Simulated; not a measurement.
**Sr on Pd(111): change of the work function**

How does one ordered layer of Sr (hcp site) change the work function of Pd(111), and what dipole does each adsorbate carry?

Calculated with an electronic-structure code; plane-wave DFT, LDA, built-in PAW, in the first sound run; inputs show where later runs differ.

## 1. Starting point

The cell holds 4 atoms: 4 Pd. Its edges and angles: a = 2.751 Å, b = 2.751 Å, c = 24.738 Å, α = 90.0°, β = 90.0°, γ = 60.0°. Vacuum lies along c.

## 2. The clean slab

The bare slab comes first, as the zero from which every change is counted. The two lowest layers are held at bulk places and the upper ones relax. The dipole correction removes the false field that a one-sided slab makes across the periodic vacuum, so each face gets a flat vacuum level of its own.

File input.yaml:

```yaml
crystal:
  lattice:
    - [2.7506453788, 0.0, 0.0]
    - [1.3753226894, 2.3821287749, 0.0]
    - [0.0, 0.0, 24.7376776414]
  atoms:
    - { symbol: Pd, position: [0.0, 0.0, 0.3638174986] }
    - { symbol: Pd, position: [0.3333333333, 0.3333333333, 0.4546058329] }
    - { symbol: Pd, position: [0.6666666667, 0.6666666667, 0.5453941671] }
    - { symbol: Pd, position: [0.0, 0.0, 0.6361825014] }
kpoints:
  mp_grid: { grid: [12, 12, 1] }
hamiltonian:
  xc: lda
scf:
  occupations: { method: fermi_dirac, width: 0.1 }
  convergence: { dr2_threshold: 1.0e-08 }
efield:
  axis: 3
  dipole_correction: true
  ramp_position: 0.97
  ramp_width: 0.06
relax:
  f_tol: 0.02
  max_steps: 60
  constraints: [{ sites: [0, 1] }]
output:
  write_potential: true
  write_density: true
  volumetric_format: npy
```

Started as:

```
$ dft run input.yaml --threads 4 --pin off --max-ram 6144MiB --backend cpu --events-out ev --progress --plain --runs-dir out
```

Numbers of over 12 decimals in the logs are rounded to 6 here.

The program printed:

```text
Engine: dft, aarch64-unknown-linux-gnu
Pseudopotentials: kind: paw
Pseudopotential: Pd, paw, valence charge 18, recommended cutoff 420 eV (normal), Pd.paw
Functional definition: SPW92
  exchange = slater_x
  correlation = pw_c
Crystal: 4 atoms, lattice volume = 162.091 Å³
Basis set: ecut = 420 eV, 3173 PW (Γ)
Bands: 44, of which v1, the nominal top of the filled ones, is band 36 counted from 1 (35 counted from 0)
Symmetry: 6 space group operations
k-points: 19 of 144 (time reversal used)
Non-local potential: Pd, projectors of the file, l = 0: 2, l = 1: 2, l = 2: 2, l = 3: 1
PAW form: soft (Blöchl's): semilocal exchange-correlation on the pseudo side does not see the compensation charge
PAW frozen core: Pd, regenerated for the run's functional, and the local potential with it (the file was generated under x = pbe(κ = 0.804, μ = 0.219515), c = pbe(β = 0.066725))
PAW one-centre angular grid: Pd, 590 points (default); XC on 64 Gauss nodes
Initial density: superposition of atomic densities (neutral atoms: chi_scale 0, normalization atom), corrected by the library's trained network
Initial wavefunctions: pseudopotential atomic-orbital guess
Functional: x = slater, c = lda
SCF iter   1: F=—  HF=-27376.930488 eV  |F-HF|=—  |Δ(HF+E_count)|=         —  Δρ=1.40e-2  dr2=1.51e0  ethr=1.77e-3  p=0.000 e·Å  D=6.33e-14 V/Å  ΔV_dip=-0.00 eV  dr2_dipole=1.89e-8  V_vac-E_F(+/−)=5.11/5.11 eV  ⟨swp⟩=9.1  Hψ=3927  notcnv=0  defer=5
efield: sawtooth ramp at fractional position 0.9700 (set: `efield.ramp_position`, or a place that a band, a saddle search or an elastic batch's reference lends), width 0.0600; the density the first Hamiltonian is built on has a dipole p = 0.000 e·Å; the dipole correction subtracts the counter field D = 6.33e-14 V/Å, which shifts the + side's vacuum level by -0.00 eV against the − side's; the planar-averaged density in the ramp window peaks in size at 1.0e-5 e/Å³
preconditioner: auto → LDOS  [metal: Δε(μ)=0.010 eV  Ē_g=7.405 eV  σ=0.100 eV  W_gap=0.02  n_scr=18 (ndim 8)  ℏωp=18.4 eV  f_vac=0.591  D(μ)=8.49/eV (n_scr^D=102)  β→1.0]
SCF iter   2: F=—  HF=-27376.904383 eV  |F-HF|=—  |Δ(HF+E_count)|=   2.61e-2  Δρ=1.22e-2  dr2=3.17e-1  ethr=1.77e-3  p=0.000 e·Å  D=2.15e-5 V/Å  ΔV_dip=-0.00 eV  dr2_dipole=2.85e-10  V_vac-E_F(+/−)=5.68/5.68 eV  ⟨swp⟩=2.7  Hψ=1440  notcnv=0  defer=22
SCF iter   3: F=—  HF=-27376.862067 eV  |F-HF|=—  |Δ(HF+E_count)|=   4.23e-2  Δρ=4.11e-3  dr2=1.15e-1  ethr=4.41e-4  p=0.000 e·Å  D=1.28e-5 V/Å  ΔV_dip=-0.00 eV  dr2_dipole=1.19e-8  V_vac-E_F(+/−)=5.58/5.58 eV  ⟨swp⟩=2.0  Hψ=1283  notcnv=0  defer=22
SCF iter   4: F=—  HF=-27376.859095 eV  |F-HF|=—  |Δ(HF+E_count)|=   2.97e-3  Δρ=1.30e-3  dr2=8.48e-3  ethr=1.59e-4  p=-0.000 e·Å  D=-3.97e-6 V/Å  ΔV_dip=0.00 eV  dr2_dipole=1.87e-8  V_vac-E_F(+/−)=5.65/5.65 eV  ⟨swp⟩=1.5  Hψ=847  notcnv=0  defer=22
SCF iter   5: F=—  HF=-27376.858355 eV  |F-HF|=—  |Δ(HF+E_count)|=   7.40e-4  Δρ=6.24e-4  dr2=6.38e-4  ethr=1.18e-5  p=0.000 e·Å  D=1.92e-7 V/Å  ΔV_dip=-0.00 eV  dr2_dipole=3.92e-9  V_vac-E_F(+/−)=5.68/5.68 eV  ⟨swp⟩=1.8  Hψ=1124  notcnv=0  defer=22
SCF iter   6: F=—  HF=-27376.858591 eV  |F-HF|=—  |Δ(HF+E_count)|=   2.36e-4  Δρ=2.29e-4  dr2=1.09e-4  ethr=8.86e-7  p=0.000 e·Å  D=1.63e-6 V/Å  ΔV_dip=-0.00 eV  dr2_dipole=1.27e-10  V_vac-E_F(+/−)=5.67/5.67 eV  ⟨swp⟩=2.0  Hψ=1268  notcnv=0  defer=22
SCF iter   7: F=—  HF=-27376.858569 eV  |F-HF|=—  |Δ(HF+E_count)|=   2.15e-5  Δρ=3.63e-5  dr2=4.00e-6  ethr=1.51e-7  p=0.000 e·Å  D=2.38e-7 V/Å  ΔV_dip=-0.00 eV  dr2_dipole=5.31e-14  V_vac-E_F(+/−)=5.67/5.67 eV  ⟨swp⟩=2.7  Hψ=1609  notcnv=0  defer=22
SCF iter   8: F=—  HF=-27376.858570 eV  |F-HF|=—  |Δ(HF+E_count)|=   1.29e-6  Δρ=3.02e-5  dr2=2.15e-6  ethr=5.56e-9  p=-0.000 e·Å  D=-1.30e-8 V/Å  ΔV_dip=0.00 eV  dr2_dipole=3.31e-12  V_vac-E_F(+/−)=5.66/5.66 eV  ⟨swp⟩=2.6  Hψ=1487  notcnv=0  defer=22
SCF iter   9: F=—  HF=-27376.858571 eV  |F-HF|=—  |Δ(HF+E_count)|=   1.54e-7  Δρ=5.57e-6  dr2=5.47e-8  ethr=2.98e-9  p=0.000 e·Å  D=9.38e-8 V/Å  ΔV_dip=-0.00 eV  dr2_dipole=3.04e-13  V_vac-E_F(+/−)=5.66/5.66 eV  ⟨swp⟩=2.0  Hψ=1207  notcnv=0  defer=22
SCF iter  10: F=-27376.858571 eV  HF=-27376.858571 eV  |F-HF|=1.40e-9  |Δ(HF+E_count)|=   8.93e-8  Δρ=1.69e-6  dr2=7.87e-9  ethr=1.39e-11  p=0.000 e·Å  D=4.91e-8 V/Å  ΔV_dip=-0.00 eV  dr2_dipole=4.99e-13  V_vac-E_F(+/−)=5.66/5.66 eV  ⟨swp⟩=10.5  Hψ=5994  notcnv=0
SCF 1 converged in 10 iterations: F = -27376.858571 eV  dr2 = 7.87e-9
  greatest PAW one-centre occupation: 0.998 electrons in one spin orbital (limit 2), on the Pd atom at site 0 (counted from 0), in its partial waves of l = 0
relax step   1: F+E_penalty+E_count = -27376.85857066 eV  Δ(F+E_penalty+E_count) = +0.000e0 eV  max|allowed force component| = 3.277e-1 eV/Å  Δτ_max = 0.0000 Å  (10 SCF iters, accepted)
Initial density: handed on by an earlier stage of this run
Initial wavefunctions: those handed on with the density
SCF iter   1: F=—  HF=-27376.991338 eV  |F-HF|=—  |Δ(HF+E_count)|=         —  Δρ=1.93e-2  dr2=2.33e0  ethr=3.10e-3  p=-0.000 e·Å  D=-2.18e-8 V/Å  ΔV_dip=0.00 eV  dr2_dipole=6.14e-1  V_vac-E_F(+/−)=5.57/5.57 eV  ⟨swp⟩=5.3  Hψ=2483  notcnv=0  defer=9
efield: sawtooth ramp at fractional position 0.9700 (set: `efield.ramp_position`, or a place that a band, a saddle search or an elastic batch's reference lends), width 0.0600; the density the first Hamiltonian is built on has a dipole p = -0.000 e·Å; the dipole correction subtracts the counter field D = -2.18e-8 V/Å, which shifts the + side's vacuum level by +0.00 eV against the − side's; the planar-averaged density in the ramp window peaks in size at 6.0e-6 e/Å³
preconditioner: auto → LDOS  [metal: Δε(μ)=0.019 eV  Ē_g=7.630 eV  σ=0.100 eV  W_gap=0.05  n_scr=18 (ndim 8)  ℏωp=18.4 eV  f_vac=0.597  D(μ)=8.39/eV (n_scr^D=102)  β→1.0]
SCF iter   2: F=—  HF=-27376.988130 eV  |F-HF|=—  |Δ(HF+E_count)|=   3.21e-3  Δρ=1.22e-2  dr2=6.26e-1  ethr=3.10e-3  p=-0.012 e·Å  D=-1.32e-2 V/Å  ΔV_dip=0.33 eV  dr2_dipole=1.15e-1  V_vac-E_F(+/−)=5.97/5.65 eV  ⟨swp⟩=2.2  Hψ=1401  notcnv=0  defer=21
SCF iter   3: F=—  HF=-27376.885995 eV  |F-HF|=—  |Δ(HF+E_count)|=   1.02e-1  Δρ=3.74e-3  dr2=9.05e-2  ethr=8.69e-4  p=0.003 e·Å  D=3.02e-3 V/Å  ΔV_dip=-0.07 eV  dr2_dipole=1.79e-2  V_vac-E_F(+/−)=5.56/5.63 eV  ⟨swp⟩=2.9  Hψ=1330  notcnv=0  defer=21
SCF iter   4: F=—  HF=-27376.879111 eV  |F-HF|=—  |Δ(HF+E_count)|=   6.88e-3  Δρ=1.73e-3  dr2=1.01e-2  ethr=1.26e-4  p=0.002 e·Å  D=2.00e-3 V/Å  ΔV_dip=-0.05 eV  dr2_dipole=1.69e-3  V_vac-E_F(+/−)=5.59/5.64 eV  ⟨swp⟩=1.9  Hψ=1254  notcnv=0  defer=21
[...]
SCF iter  13: F=-27376.878329 eV  HF=-27376.878329 eV  |F-HF|=3.91e-9  |Δ(HF+E_count)|=  4.66e-10  Δρ=1.16e-6  dr2=5.27e-9  ethr=1.39e-11  p=0.001 e·Å  D=1.21e-3 V/Å  ΔV_dip=-0.03 eV  dr2_dipole=1.41e-10  V_vac-E_F(+/−)=5.61/5.64 eV  ⟨swp⟩=7.9  Hψ=5719  notcnv=0
SCF 2 converged in 13 iterations: F = -27376.878329 eV  dr2 = 5.27e-9
  greatest PAW one-centre occupation: 0.998 electrons in one spin orbital (limit 2), on the Pd atom at site 3 (counted from 0), in its partial waves of l = 0
relax step   2: F+E_penalty+E_count = -27376.87832937 eV  Δ(F+E_penalty+E_count) = -1.976e-2 eV  max|allowed force component| = 1.948e-1 eV/Å  Δτ_max = 0.1936 Å  (13 SCF iters, accepted)
SCF iter   1: F=—  HF=-27376.891675 eV  |F-HF|=—  |Δ(HF+E_count)|=         —  Δρ=4.55e-3  dr2=4.25e-2  ethr=2.72e-3  p=0.001 e·Å  D=1.21e-3 V/Å  ΔV_dip=-0.03 eV  dr2_dipole=3.11e-3  V_vac-E_F(+/−)=5.63/5.66 eV  ⟨swp⟩=3.8  Hψ=1773  notcnv=0  defer=21
efield: sawtooth ramp at fractional position 0.9700 (set: `efield.ramp_position`, or a place that a band, a saddle search or an elastic batch's reference lends), width 0.0600; the density the first Hamiltonian is built on has a dipole p = 0.001 e·Å; the dipole correction subtracts the counter field D = 1.21e-3 V/Å, which shifts the + side's vacuum level by -0.03 eV against the − side's; the planar-averaged density in the ramp window peaks in size at 4.3e-6 e/Å³
preconditioner: auto → LDOS  [metal: Δε(μ)=0.016 eV  Ē_g=7.661 eV  σ=0.100 eV  W_gap=0.04  n_scr=18 (ndim 8)  ℏωp=18.4 eV  f_vac=0.596  D(μ)=8.63/eV (n_scr^D=102)  β→1.0]
SCF iter   2: F=—  HF=-27376.892363 eV  |F-HF|=—  |Δ(HF+E_count)|=   6.87e-4  Δρ=3.23e-3  dr2=4.92e-2  ethr=5.91e-5  p=0.006 e·Å  D=6.73e-3 V/Å  ΔV_dip=-0.17 eV  dr2_dipole=1.12e-2  V_vac-E_F(+/−)=5.49/5.66 eV  ⟨swp⟩=2.9  Hψ=1767  notcnv=0  defer=21
SCF iter   3: F=—  HF=-27376.884517 eV  |F-HF|=—  |Δ(HF+E_count)|=   7.85e-3  Δρ=9.28e-4  dr2=4.14e-3  ethr=5.91e-5  p=0.001 e·Å  D=9.66e-4 V/Å  ΔV_dip=-0.02 eV  dr2_dipole=7.13e-4  V_vac-E_F(+/−)=5.63/5.65 eV  ⟨swp⟩=2.0  Hψ=1325  notcnv=0  defer=21
SCF iter   4: F=—  HF=-27376.884423 eV  |F-HF|=—  |Δ(HF+E_count)|=   9.47e-5  Δρ=7.26e-4  dr2=1.32e-3  ethr=5.75e-6  p=0.001 e·Å  D=1.19e-3 V/Å  ΔV_dip=-0.03 eV  dr2_dipole=8.49e-7  V_vac-E_F(+/−)=5.62/5.65 eV  ⟨swp⟩=3.2  Hψ=1680  notcnv=0  defer=21
SCF iter   5: F=—  HF=-27376.884123 eV  |F-HF|=—  |Δ(HF+E_count)|=   3.00e-4  Δρ=2.58e-4  dr2=1.61e-4  ethr=1.84e-6  p=0.001 e·Å  D=1.08e-3 V/Å  ΔV_dip=-0.03 eV  dr2_dipole=2.10e-6  V_vac-E_F(+/−)=5.62/5.65 eV  ⟨swp⟩=2.0  Hψ=1158  notcnv=0  defer=21
SCF iter   6: F=—  HF=-27376.884106 eV  |F-HF|=—  |Δ(HF+E_count)|=   1.69e-5  Δρ=7.45e-5  dr2=1.84e-5  ethr=2.23e-7  p=0.001 e·Å  D=8.99e-4 V/Å  ΔV_dip=-0.02 eV  dr2_dipole=2.25e-7  V_vac-E_F(+/−)=5.63/5.65 eV  ⟨swp⟩=2.2  Hψ=1230  notcnv=0  defer=21
SCF iter   7: F=—  HF=-27376.884095 eV  |F-HF|=—  |Δ(HF+E_count)|=   1.08e-5  Δρ=2.57e-5  dr2=2.49e-6  ethr=2.55e-8  p=0.001 e·Å  D=8.39e-4 V/Å  ΔV_dip=-0.02 eV  dr2_dipole=1.15e-7  V_vac-E_F(+/−)=5.63/5.65 eV  ⟨swp⟩=2.4  Hψ=1402  notcnv=0  defer=21
SCF iter   8: F=—  HF=-27376.884099 eV  |F-HF|=—  |Δ(HF+E_count)|=   3.68e-6  Δρ=1.34e-5  dr2=9.30e-7  ethr=3.46e-9  p=0.001 e·Å  D=8.34e-4 V/Å  ΔV_dip=-0.02 eV  dr2_dipole=3.38e-8  V_vac-E_F(+/−)=5.63/5.65 eV  ⟨swp⟩=2.3  Hψ=1299  notcnv=0  defer=21
SCF iter   9: F=—  HF=-27376.884099 eV  |F-HF|=—  |Δ(HF+E_count)|=   5.17e-8  Δρ=6.82e-6  dr2=1.34e-7  ethr=1.29e-9  p=0.001 e·Å  D=8.25e-4 V/Å  ΔV_dip=-0.02 eV  dr2_dipole=1.89e-9  V_vac-E_F(+/−)=5.63/5.65 eV  ⟨swp⟩=2.2  Hψ=1149  notcnv=0  defer=21
SCF iter  10: F=—  HF=-27376.884099 eV  |F-HF|=—  |Δ(HF+E_count)|=   7.97e-8  Δρ=3.10e-6  dr2=3.01e-8  ethr=1.86e-10  p=0.001 e·Å  D=8.27e-4 V/Å  ΔV_dip=-0.02 eV  dr2_dipole=2.62e-9  V_vac-E_F(+/−)=5.63/5.65 eV  ⟨swp⟩=2.3  Hψ=1220  notcnv=0  defer=21
SCF iter  11: F=—  HF=-27376.884099 eV  |F-HF|=—  |Δ(HF+E_count)|=   1.08e-8  Δρ=1.26e-6  dr2=1.01e-8  ethr=1.39e-11  p=0.001 e·Å  D=8.28e-4 V/Å  ΔV_dip=-0.02 eV  dr2_dipole=1.18e-9  V_vac-E_F(+/−)=5.63/5.65 eV  ⟨swp⟩=9.3  Hψ=5565  notcnv=0
SCF iter  12: F=-27376.884099 eV  HF=-27376.884099 eV  |F-HF|=6.44e-10  |Δ(HF+E_count)|=   1.17e-9  Δρ=4.19e-7  dr2=7.85e-10  ethr=1.39e-11  p=0.001 e·Å  D=8.28e-4 V/Å  ΔV_dip=-0.02 eV  dr2_dipole=9.85e-11  V_vac-E_F(+/−)=5.63/5.65 eV  ⟨swp⟩=8.7  Hψ=5060  notcnv=0
SCF 3 converged in 12 iterations: F = -27376.884099 eV  dr2 = 7.85e-10
relax step   3: F+E_penalty+E_count = -27376.88409863 eV  Δ(F+E_penalty+E_count) = -5.769e-3 eV  max|allowed force component| = 8.926e-3 eV/Å  Δτ_max = 0.0572 Å  (12 SCF iters, accepted)
NSCF: frozen V_eff on 19 k-points
the band table was solved once a step of the walk had ended and its energy, with any forces and stress, was formed, with the checks that follow a solve (4394 applications of the Hamiltonian). They found nothing against the state; the energy, forces and stress were not computed again (output.eigenvalues in the input reference)
WARN: The output density's exchange-correlation potential varies sharply where the density is thin. Do not read a vacuum level from v_tot or v_xc, or from such a field of the output density. On a cell that repeats whose density bears no net charge and no dipole along the vacuum's axis use v_es (v_loc + v_h of the components); under efield.dipole_correction with no amplitude use v_es + v_field, which holds any externa [...]
SCF converged after 12 iterations
Free energy (F): -27376.884099 eV
Harris-Foulkes:  -27376.884099 eV  (|F-HF|=6.44e-10)
Internal energy: -27376.611384 eV  (E = F + TS)
E sigma→0 (E₀):  -27376.747741 eV
Entropy (-TS):   -0.272715 eV (-68.179 meV/atom)
Fermi energy:    3.515176 eV
Dipole field:    D = 0.000843 V/Å  (p = 0.000755 e·Å, saw-weighted, corrected)
Work function:   Φ+ = 5.6283 eV   Φ− = 5.6491 eV
Levels:          The Fermi level and band energies are counted from a zero that moves with the ramp; work functions are not
--- Per-component energies (eV) ---
  E_band       = -1707.582933
  E_kinetic    = 2052.823209
  E_local      = -132617.930682  (includes V_loc(G=0)·N_el)
  E_nonlocal   = 892.526527
  E_hartree    = 65067.831810
  E_xc         = -668.568651
  E_vxc        = -842.511767  (∫ρ·V_xc dr)
  E_paw        = -14491.528576  (= ΣΔE_a)
  E_vpaw       = -1328.160574  (= ΣTr[D̂ρ^β])
  E_aug_tail   = 0.000838  (compensation charges beyond the density's cutoff)
  E_efield     = 0.000000  (sawtooth field / dipole correction)
  E_vefield    = 0.003237  (∫n·V_field dr)
  E_ewald      = 52385.511206
  E_core_change = 2.722935  (= ΣΔE_core)
  E_smearing   = -0.272715  (= −TS)
  E_closure    = -0.000000  (closes the sum)
  Σ components = -27376.884099   (vs F -27376.884099, Δ=0.00e0)
--- Forces (eV/Å), atoms counted from 1 ---
  atom   1  Pd     0.00000000    -0.00000000     0.32226414
  atom   2  Pd    -0.00000000    -0.00000000    -0.33274687
  atom   3  Pd    -0.00000000     0.00000000     0.00145405
  atom   4  Pd     0.00000000     0.00000000     0.00892583
  max |Σ_I F_I| component: 1.03e-4 eV/Å
--- Band table (eV; the first three rows and the last of 19) ---
  k-point 0: bands = [... 32 lower, 2.2293, 2.4801, 2.4801, 3.0537, 3.0537, 3.4590, 3.4590, 3.9037, ... 4 higher]
  k-point 1: bands = [... 32 lower, 2.1579, 2.5145, 2.5408, 2.7147, 3.0509, 3.1697, 3.4697, 4.5230, ... 4 higher]
  k-point 2: bands = [... 32 lower, 2.0790, 2.1243, 2.4739, 2.5396, 3.0440, 3.4961, 3.6644, 5.5191, ... 4 higher]
  k-point 18: bands = [... 32 lower, 2.9455, 3.2445, 3.2731, 3.2837, 9.6528, 9.8544, 9.8625, 10.6483, ... 4 higher]
--- Relaxed structure (3 steps of the walk, 3 accepted, 0 SCFs on fresh bases) ---
  F+E_penalty+E_count = -27376.88409863 eV   max|allowed force component| = 8.926e-3 eV/Å
  atoms:
    - { symbol: Pd, position: [0.0, 0.0, 0.3638174986] }
    - { symbol: Pd, position: [0.333333, 0.333333, 0.454606] }
    - { symbol: Pd, position: [0.666667, 0.666667, 0.542289] }
    - { symbol: Pd, position: [0, 0, 0.630666] }
```

It took 14 s on 4 threads of Arm Neoverse V1, shared host; peak memory 0.51 GiB.

The steps of the relaxation:

| step | energy less that of the first step (eV) | largest force component (eV/Å) |
| --- | --- | --- |
| 1 | 0.0000 | 0.3277 |
| 2 | -0.0198 | 0.1948 |
| 3 | -0.0255 | 0.0089 |

Forces are held to the 6 operations that the run works with; a distortion that breaks them can't arise in this run.

The atoms that moved most (Å):

| atom | dx | dy | dz | length |
| --- | --- | --- | --- | --- |
| Pd4 | 0.000 | 0.000 | -0.136 | 0.136 |
| Pd3 | 0.000 | 0.000 | -0.077 | 0.077 |

Final coordinates:

```xyz
4
Lattice="2.7506 0.0000 0.0000 1.3753 2.3821 0.0000 0.0000 0.0000 24.7377" Properties=species:S:1:pos:R:3
Pd    0.0000    0.0000    9.0000
Pd    1.3753    0.7940   11.2459
Pd    2.7506    1.5881   13.4150
Pd    0.0000    0.0000   15.6012
```

Numbers from this step:

| Item | Value |
| --- | --- |
| energy at zero smearing | -27376.7477 eV |
| work function, upper face | 5.628 eV |
| work function, lower face | 5.649 eV |
| dipole along the normal | 7.55e-4 e·Å |
| step between the vacuum levels | -0.02085 eV |

Running mean over 2.246 Å of the planar mean; the ramp of the sawtooth is left out. Table of electron's electrostatic potential energy less the Fermi level by z:

z (Å), electron's electrostatic potential energy less the Fermi level (eV) and a bar from the least value:
```
        4       5.65 ##############################
        5       5.65 ##############################
        6       5.60 ##############################
        7       4.80 ############################
        8      -2.82 #############
        9      -8.05 ##
       10      -8.30 ##
       11      -8.46 #
       12      -9.14 
       13      -8.85 #
       14      -8.79 #
       15      -8.70 #
       16      -7.30 ####
       17       1.23 #####################
       18       5.36 #############################
       19       5.61 ##############################
       20       5.63 ##############################
       21       5.63 ##############################
```

The relaxation took 3 steps and lowered the energy by 0.026 eV; the largest force on the free atoms ends at 0.0089 eV/Å.

The work function of the upper face is 5.63 eV.

(Part 1 of 4 ends here.)

[Logs are printed without paths, hosts, clocks, repeated set-up lines and the standing remarks that a program may print on its own settings, such as how far it seeks lower states.]

[Hosts, paths, dates, database ids (printed as entryN), source tags and the programs' standing remarks are cut or masked in the printed files.]

[Maps of the electrostatic potential energy from the program leave out the sawtooth potential of an applied field or a dipole correction, so their vacuum need not be flat; planar profiles and work functions include it.]
